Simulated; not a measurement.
# CaBe2AsN (built on the sites of a database entry of CaBe2As2), mode at q = (0, -0.5, 0) of 307.5i cm⁻¹, pattern of space group no. 7: energy from the parent against largest atomic shift, fitted and tested on a withheld row

System: CaBe2AsN (built on the sites of a database entry of CaBe2As2), mode at q = (0, -0.5, 0) of 307.5i cm⁻¹, pattern of space group no. 7, 2 Ca, 4 Be, 2 As and 2 N in the cell. Cell as run: a = 3.495, b = 6.053, c = 6.152 Å, angles 90.0, 90.0, 90.0°, 10 atoms. From the study “CaBe2AsN (built on the sites of a database entry of CaBe2As2): a soft mode frozen in”.

Method: DFT PBEsol, scalar-relativistic, plane waves, PseudoDojo norm-conserving pseudopotentials. Settings shared by all rows: cutoff 1197.3 eV, Methfessel-Paxton occupations, smearing width 0.2 eV. Each path keeps the symmetry of its pattern, so a lower phase may lie along a pattern not tried. The starting cell was built on a prototype and not taken from a measurement, so the phase need not exist.

Results; the value marked ? is withheld:

```csv
largest atomic shift (Å),energy from the parent (meV/atom)
0,0.00
0.04,-0.94
0.08,-3.56
0.14,?
0.22,-18.61
0.32,-21.94
0.45,15.90
```

**Question.** What energy from the parent should the row at largest atomic shift = 0.14 Å hold? Fit a suitable law to the other rows.

**Law.** Measured from the parent, where it is zero, the energy is expanded in even powers of the amplitude, as for a mode whose two signs are alike. In symbols, E = c2 u² + c4 u⁴ + c6 u⁶, with energy from the parent in meV/atom.

**Fit.** Least squares on 5 rows gives c2 = -548.051, c4 = 3433 and c6 = -1673.42.

| largest atomic shift (Å) | computed | fit | computed − fit |
| --- | --- | --- | --- |
| 0.04 | -0.94 | -0.868 | -0.072 |
| 0.08 | -3.56 | -3.367 | -0.193 |
| 0.22 | -18.61 | -18.673 | 0.063 |
| 0.32 | -21.94 | -21.920 | -0.020 |
| 0.45 | 15.90 | 15.898 | 0.002 |

The quadratic term is negative, so the parent is unstable along this mode; the fit's minimum lies at u = 0.292 Å, 22.8 meV/atom down.

**Prediction.** At largest atomic shift = 0.14 Å the law predicts -9.436 meV/atom. The computed value is -9.61 meV/atom, 0.174 below the prediction (1.8 % of it). The row lies between fitted rows, so this is an interpolation. The miss is 1.8 times the rms residual of the fit, 0.097.

Measured cost of this study's runs, whether or not they are used above (PBEsol, CaBe2AsN, cutoff 1197.3 eV), all on 8 threads of Arm Neoverse N1, shared host:

| run | atoms | k-mesh | q-mesh | runs | wall time |
| --- | --- | --- | --- | --- | --- |
| SCF | 5 | 6×6×4 | – | 1 | 4.7 s |
| cell relaxation | 5 | 6×6×4 | – | 1 | 26 s |
| cell relaxation | 5 | 12×12×6 | – | 2 | 69 to 98 s each |
| DFPT phonons | 5 | 12×12×6 | – | 1 | 5.9 min |
| DFPT phonons | 5 | 12×12×6 | 2×2×1 | 1 | 17 min |
| SCF | 10 | 10×6×6 | – | 7 | 70 to 71 s each |

[Logs are printed without paths, hosts, clocks, repeated set-up lines and the standing remarks that a program may print on its own settings, such as how far it seeks lower states.]

[Hosts, paths, dates, database ids (printed as entryN), source tags and the programs' standing remarks are cut or masked in the printed files.]
